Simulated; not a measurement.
# Simulated STM of Pb(110)-(1x3) missing row, part 3 of 3

What would an STM show on Pb(110)-(1x3) missing row at several biases?

Plane-wave DFT, PBE, built-in PAW (the session's first sound run).

So far, work function, upper face (eV): step 2 (relaxing the slab) 3.71.

### Step 3. Band densities for the images (continued)

Level of this step: plane-wave DFT, PBE, built-in PAW; Tersoff-Hamann images.

Band density in the ca plane at fractional y = 0.000, with atoms of Pb within 0.2 Å of it.

Values in units of 1e-2 Å⁻³, 13 rows by 16 columns, each cell a mean:
```
0.0 0.1 1.1 3.1 3.3 2.5 2.0 1.6 1.5 2.1 2.6 3.2 2.2 0.4 0.0 0.0
0.0 0.1 0.3 1.3 2.0 1.6 1.1 0.8 1.0 1.5 2.1 1.9 0.7 0.1 0.0 0.0
0.0 0.0 0.2 0.7 1.3 1.4 1.1 0.8 1.0 1.3 1.0 0.4 0.1 0.0 0.0 0.0
0.0 0.1 0.9 2.4 2.1 2.7 2.2 1.5 1.9 1.3 0.5 0.1 0.0 0.0 0.0 0.0
0.0 0.2 1.4 2.9 3.1 3.1 2.9 2.0 2.6 1.5 0.4 0.1 0.0 0.0 0.0 0.0
0.0 0.1 0.5 1.5 2.0 1.9 1.4 1.1 1.3 1.2 0.7 0.2 0.1 0.0 0.0 0.0
0.0 0.0 0.2 0.7 1.2 1.3 1.0 0.7 1.0 1.4 1.4 0.9 0.3 0.1 0.0 0.0
0.0 0.1 0.7 2.6 3.0 2.2 1.4 1.2 1.0 1.7 2.8 2.7 1.5 0.2 0.0 0.0
0.0 0.1 1.3 2.7 3.8 2.4 2.4 1.8 2.1 2.6 2.3 3.6 2.4 0.4 0.0 0.0
0.0 0.1 0.7 2.3 2.8 2.5 1.2 1.6 1.9 1.9 2.8 2.6 1.5 0.2 0.0 0.0
0.0 0.0 0.2 0.9 1.7 1.5 1.0 0.6 0.8 1.2 1.5 1.1 0.4 0.1 0.0 0.0
0.0 0.1 0.4 1.6 2.7 2.0 0.9 0.9 1.1 1.4 2.2 2.0 0.7 0.1 0.0 0.0
0.0 0.1 1.1 2.6 3.3 2.5 1.9 1.8 2.4 2.5 2.6 3.1 2.2 0.3 0.0 0.0
```
Columns run along c (16.0 Å, from fractional 0.18 to 0.85 of the cell), rows up along a (14.8 Å). Atoms in or near the plane, at fractional coordinates: Pb at (0.35, 0.00), Pb at (0.35, 0.33), Pb at (0.35, 0.67), Pb at (0.50, 0.00), Pb at (0.50, 0.33), Pb at (0.50, 0.67), Pb at (0.64, 0.00), Pb at (0.64, 0.34).

By hand: a state at energy E under a flat barrier decays with κ = 0.512 √(barrier in eV) Å⁻¹. For the window at +0.1 V the mean barrier is 3.68 − (+0.05) = 3.63 eV, so κ = 0.98 Å⁻¹ for states at the zone centre; the fit gives 0.95 Å⁻¹. It is smaller, as where the barrier has not reached its full height so near the surface.

Over the biases and setpoints the corrugation runs from 2.1 to 2.3 Å.

### Step 4. A changed input

A run with a changed input: it repeats the earlier run that gave the images with kpoints.mp_grid.grid from [4, 18, 1] to [1, 4, 1]; its output block differs too.

Contents of input.yaml:

```yaml
crystal:
  lattice:
    - [14.85, 0.0, 0.0]
    - [0.0, 3.5001785669, 0.0]
    - [0.0, 0.0, 24.0003571337]
  atoms:
    - { symbol: Pb, position: [1.7e-09, 0.0, 0.3541613965] }
    - { symbol: Pb, position: [0.3333333317, 0.0, 0.3541613965] }
    - { symbol: Pb, position: [0.6666666667, 0.0, 0.3541613965] }
    - { symbol: Pb, position: [0.1666666667, 0.5, 0.4270806983] }
    - { symbol: Pb, position: [0.5000000017, 0.5, 0.4270806983] }
    - { symbol: Pb, position: [0.8333333317, 0.5, 0.4270806983] }
    - { symbol: Pb, position: [-0.0002350662, 0.0, 0.5007898342] }
    - { symbol: Pb, position: [0.3335683995, 0.0, 0.5007898342] }
    - { symbol: Pb, position: [0.6666666667, 0.0, 0.4994433573] }
    - { symbol: Pb, position: [0.1666666667, 0.5, 0.5788992887] }
    - { symbol: Pb, position: [0.4977977857, 0.5, 0.5730590273] }
    - { symbol: Pb, position: [0.8355355476, 0.5, 0.5730590273] }
    - { symbol: Pb, position: [-0.0039870964, 0.0, 0.6412679524] }
    - { symbol: Pb, position: [0.3373204298, 0.0, 0.6412679524] }
kpoints:
  mp_grid: { grid: [1, 4, 1] }
hamiltonian:
  xc: pbe
scf:
  occupations: { method: fermi_dirac, width: 0.05 }
  convergence: { dr2_threshold: 1.0e-09 }
  n_extra_bands: 28
efield:
  axis: 3
  dipole_correction: true
  ramp_position: 0.97
  ramp_width: 0.06
output:
  band_densities: [{ e_range: [-0.5, 0] }, { e_range: [0, 0.5] }]
  write_potential: true
  write_density: true
  volumetric_format: npy
```

Run with:

```console
> dft run input.yaml --threads 4 --pin off --max-ram 6144MiB --backend cpu --events-out ev --progress --plain --runs-dir out
```

Numbers of over 12 decimals in the logs are rounded to 6 here.

Log:

```text
[...]
Crystal: 14 atoms, lattice volume = 1247.482 Å³
Basis set: ecut = 420 eV, 24359 PW (Γ)
Bands: 126, of which v1, the nominal top of the filled ones, is band 98 counted from 1 (97 counted from 0)
Symmetry: 4 space group operations
[...]
k-points: 3 of 4
[...]
SCF iter   1: F=—  HF=-166686.932695 eV  |F-HF|=—  |Δ(HF+E_count)|=         —  Δρ=2.13e-3  dr2=2.81e-1  ethr=1.77e-3  p=-0.028 e·Å  D=-4.03e-3 V/Å  ΔV_dip=0.10 eV  dr2_dipole=5.34e-2  V_vac-E_F(+/−)=3.64/3.54 eV  ⟨swp⟩=6.0  Hψ=1445  notcnv=0  defer=32
[...]
SCF iter  11: F=-166686.894478 eV  HF=-166686.894478 eV  |F-HF|=3.20e-10  |Δ(HF+E_count)|=  3.49e-10  Δρ=1.12e-7  dr2=2.18e-10  ethr=1.00e-12  p=-0.045 e·Å  D=-6.52e-3 V/Å  ΔV_dip=0.16 eV  dr2_dipole=1.01e-11  V_vac-E_F(+/−)=3.71/3.55 eV  ⟨swp⟩=14.7  Hψ=1975  notcnv=0
SCF 1 converged in 11 iterations: F = -166686.894478 eV  dr2 = 2.18e-10
[...]
SCF converged after 11 iterations
Free energy (F): -166686.894478 eV
[...]
Internal energy: -166686.804242 eV  (E = F + TS)
E sigma→0 (E₀):  -166686.849360 eV
Entropy (-TS):   -0.090236 eV (-6.445 meV/atom)
Fermi energy:    1.346549 eV
Dipole field:    D = -0.006523 V/Å  (p = -0.044969 e·Å, saw-weighted, corrected)
Work function:   Φ+ = 3.7109 eV   Φ− = 3.5543 eV
[...]
--- Band table (eV) ---
  k-point 0: bands = [... 94 lower, 0.6730, 1.1926, 1.8499, 2.1397, 2.2569, 2.7299, 3.0753, 3.2012, ... 24 higher]
  k-point 1: bands = [... 94 lower, 0.7319, 0.9066, 1.1734, 1.3138, 1.3694, 1.5461, 1.5840, 1.8259, ... 24 higher]
  k-point 2: bands = [... 94 lower, -0.6231, -0.3141, 0.1395, 0.2225, 1.0505, 1.1943, 1.5855, 1.9320, ... 24 higher]
--- Band densities, each state counted as filled ---
  window                                       electrons  max residual (eV)  cut levels
  e_range: [-0.5, 0]                            4.500000             2.9e-6           0
  e_range: [0, 0.5]                             4.500000             1.7e-5           0
```

Run time: 11 s. Hardware: 4 threads of Intel Xeon Platinum 8488C (Sapphire Rapids), shared host; peak memory 1.9 GiB; 42 s of CPU time.

| quantity | this run | earlier run | difference |
| --- | --- | --- | --- |
| work function, upper face (eV) | 3.711 | 3.679 | 0.032 |
| work function, lower face (eV) | 3.554 | 3.598 | -0.044 |
| dipole along the normal (e·Å) | -0.04497 | -0.02331 | -0.022 |
| decay constant at -0.5 V (Å⁻¹) | 1.143 | 1.099 | 0.045 |
| decay constant at +0.5 V (Å⁻¹) | 1.000 | 0.9750 | 0.025 |

What moves beyond 0.01 in its unit (for the dipole 0.5 % and 5e-5 e·Å): dipole along the normal (-0.0217 e·Å), decay constant at -0.5 V (+0.0448 Å⁻¹), work function, lower face (-0.0439 eV), work function, upper face (+0.0315 eV) and decay constant at +0.5 V (+0.0254 Å⁻¹).

The change shows in the results, which are not taken further.

### Step 5. Varying the input

An input spoilt on purpose, to show how the run answers: it repeats the earlier run that gave the images with efield.amplitude to 5.0, and scf.max_iter set to 100; its output block differs too.

input.yaml, as its differences from that of step 4:

```diff
@@ -21,3 +21,3 @@
 kpoints:
-  mp_grid: { grid: [1, 4, 1] }
+  mp_grid: { grid: [4, 18, 1] }
 hamiltonian:
@@ -28,2 +28,3 @@
   n_extra_bands: 28
+  max_iter: 100
 efield:
@@ -33,2 +34,3 @@
   ramp_width: 0.06
+  amplitude: 5.0
 output:
```

Log:

```text
[...]
Crystal: 14 atoms, lattice volume = 1247.482 Å³
Basis set: ecut = 420 eV, 24359 PW (Γ)
Bands: 126, of which v1, the nominal top of the filled ones, is band 98 counted from 1 (97 counted from 0)
Symmetry: 4 space group operations
[...]
k-points: 30 of 72
[...]
SCF iter   1: F=—  HF=-166727.002391 eV  |F-HF|=—  |Δ(HF+E_count)|=         —  Δρ=1.12e-2  dr2=4.36e1  ethr=3.10e-3  p=14.557 e·Å  D=2.11e0 V/Å  ΔV_dip=-50.68 eV  dr2_dipole=8.30e0  V_vac-E_F(+/−)=38.61/0.98 eV  ⟨swp⟩=12.4  Hψ=24863  notcnv=0  defer=148
[...]
SCF iter  14: F=-166722.449678 eV  HF=-166722.449678 eV  |F-HF|=2.62e-10  |Δ(HF+E_count)|=  4.37e-10  Δρ=1.54e-7  dr2=5.31e-10  ethr=1.00e-12  p=14.117 e·Å  D=2.05e0 V/Å  ΔV_dip=-49.15 eV  dr2_dipole=3.10e-13  V_vac-E_F(+/−)=37.05/-1.41 eV  ⟨swp⟩=21.9  Hψ=31353  notcnv=0
WARN: efield: at this solve's end the planar-averaged density reaches 9.21e-3 e/Å³ inside the ramp window [0.9283, 0.2226] (bound 1e-5 e/Å³); the window's nearer edge stands 3.16 Å from this solve's nearest atom along the axis. Its free energy, forces, stress, dipole, levels and responses can be off, and this figure does not tell by how much. The cell may have no vacuum along `efield.axis`. A short vacuum, a low `basis.ecutwfc` or `basis.ecutrho_ratio` and negative occupations (`scf.occupations.method`) can put density there. See the manual's quickstart, § The vacuum guard
SCF 1 converged in 14 iterations: F = -166722.449678 eV  dr2 = 5.31e-10
[...]
SCF converged after 14 iterations
Free energy (F): -166722.449678 eV
[...]
Internal energy: -166722.371819 eV  (E = F + TS)
E sigma→0 (E₀):  -166722.410749 eV
Entropy (-TS):   -0.077859 eV (-5.561 meV/atom)
Fermi energy:    -1.481071 eV
Dipole field:    D = 2.047700 V/Å  (p = 14.116888 e·Å, saw-weighted, corrected)
Work function:   not extracted (applied field tilts the vacuum); planar V_es + V_field profile in the machine report
[...]
Vacuum region:   at the solve's end the planar-averaged density reaches 9.21e-3 e/Å³ inside the ramp window [0.9283, 0.2226] (bound 1e-5 e/Å³)
[...]
--- Band table (eV; the first three rows and the last of 30) ---
  k-point 0: bands = [... 94 lower, -1.9281, -1.5119, -1.4882, -0.9806, -0.9383, -0.3120, 0.0550, 0.2837, ... 24 higher]
  k-point 1: bands = [... 94 lower, -1.8967, -1.4906, -1.4618, -0.9884, -0.9373, -0.2857, 0.0632, 0.3129, ... 24 higher]
  k-point 2: bands = [... 94 lower, -1.8093, -1.4391, -1.4029, -1.0523, -0.9773, -0.2191, -0.1036, 0.0600, ... 24 higher]
  k-point 29: bands = [... 94 lower, -3.3965, -3.1565, -2.9755, -2.7680, -1.7165, -1.4379, -1.0162, -0.9971, ... 24 higher]
--- Band densities, each state counted as filled ---
  window                                       electrons  max residual (eV)  cut levels
  e_range: [-0.5, 0]                            5.000000             2.9e-6           0
  e_range: [0, 0.5]                             4.500000             3.3e-4           0
```

The job ended after 3 min (4 threads; peak memory 4.8 GiB).

| quantity | this run | earlier run | difference |
| --- | --- | --- | --- |
| dipole along the normal (e·Å) | 14.12 | -0.02331 | 14 |
| decay constant at -0.5 V (Å⁻¹) | 2.459 | 1.099 | 1.4 |
| corrugation at -0.5 V, setpoint from 3.5 Å (Å) | 1.600 | 2.289 | -0.69 |
| decay constant at +0.5 V (Å⁻¹) | 2.450 | 0.9750 | 1.5 |

The applied field differs between the two, so the dipoles differ in any case.

Besides the dipole, what moves beyond 0.01 in its unit (for the dipole 0.5 % and 5e-5 e·Å, for corrugations under 0.1 Å a tenth of their size): decay constant at +0.5 V (+1.48 Å⁻¹), decay constant at -0.5 V (+1.36 Å⁻¹) and corrugation at -0.5 V, setpoint from 3.5 Å (-0.689 Å).

In so strong a field the program warns of density in the ramp of the sawtooth; these numbers are not the system's.

### Step 6. Outcome

| Item | Value |
| --- | --- |
| work function | 3.68 eV |
| filled states, sample bias -0.5 V, setpoint the mean density at 3.5 Å | corrugation 2.3 Å, highest over Pb |
| filled states, sample bias -1 V, setpoint the mean density at 3.5 Å | corrugation 2.1 Å, highest over Pb |
| empty states, sample bias +1 V, setpoint the mean density at 3.5 Å | corrugation 2.3 Å, highest over Pb |

The bright spots lie over Pb in the filled states and over Pb in the empty states, with corrugations from 2.1 to 2.3 Å. Between 3 and 5 Å the density falls as exp(−2κz) with κ from 0.94 to 1.12 Å⁻¹, so the current drops by a factor of 6.6 to 9.3 per ångström. The Tersoff-Hamann model takes an s-wave tip and leaves out forces between tip and sample. The in-plane cell was held at the value typed in, not relaxed. Spin-orbit coupling is left out, which matters for the bands of elements this heavy.

[Logs are printed without paths, hosts, clocks, repeated set-up lines and the standing remarks that a program may print on its own settings, such as how far it seeks lower states.]

[Hosts, paths, dates, database ids (printed as entryN), source tags and the programs' standing remarks are cut or masked in the printed files.]
